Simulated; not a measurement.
# Calculated records

CuF (model cell, started as CsCl type): from the cell to its phonons. Symmetry: Pm-3m, No. 221, cubic system. Conventional cell: a = 2.738 Å, b = 2.738 Å, c = 2.738 Å, α = 90.00°, β = 90.00°, γ = 90.00°. Cu has 8 F at 2.37 Å nearest. Nearest to F lie 8 Cu at 2.37 Å. Farther neighbours and most contacts between anions are not listed. The calculation used DFT r2SCAN, scalar-relativistic, plane waves, PAW, with cutoff 500 eV, 16×16×16 k-mesh, 4×4×4 q-mesh, Methfessel-Paxton occupations, smearing width 0.15 eV in one of its runs. The space group after relaxation (within 0.01 Å) is Pm-3m and the volume per atom is 10.3 Å³. The electronic character is no gap on this mesh, the highest optical mode at the zone centre (no LO-TO term) is 69.3 cm⁻¹ and the lowest optical zone-centre mode is 69.3 cm⁻¹. The lowest mode on the q mesh (acoustic modes at Γ apart) is -134 cm⁻¹ and the highest frequency on the path or at a solved wavevector is 273 cm⁻¹. For “imaginary modes on the 4×4×4 q mesh” the answer is yes. It took 5 runs, 27 min in all on 4 threads of Arm Neoverse V1, shared host (the runs of this entry). Modes are clearly imaginary (beyond 10i cm⁻¹) at 5 of the 10 irreducible wavevectors, most at q = (0, 0, -0.5) (134.4i cm⁻¹), so this structure is not a minimum of the energy. The optical modes at Γ form one degenerate level at 69 cm⁻¹. The structure was built from a prototype and need not be the compound's stable phase. The program's warnings: vibrations at or below zero. With no gap, or one that is small against the smearing, the frequencies hang on the k mesh and the smearing, most of all near Kohn anomalies. A semilocal functional can close a gap that the real compound would have, so the metallic treatment may be an artefact of the level. The starting cell was built on a prototype and not taken from a measurement, so the phase need not exist. These are harmonic frequencies at zero temperature: anharmonic shifts, linewidths and thermal expansion are left out.

[Hosts, paths, dates, database ids (printed as entryN), source tags and the programs' standing remarks are cut or masked in the printed files.]
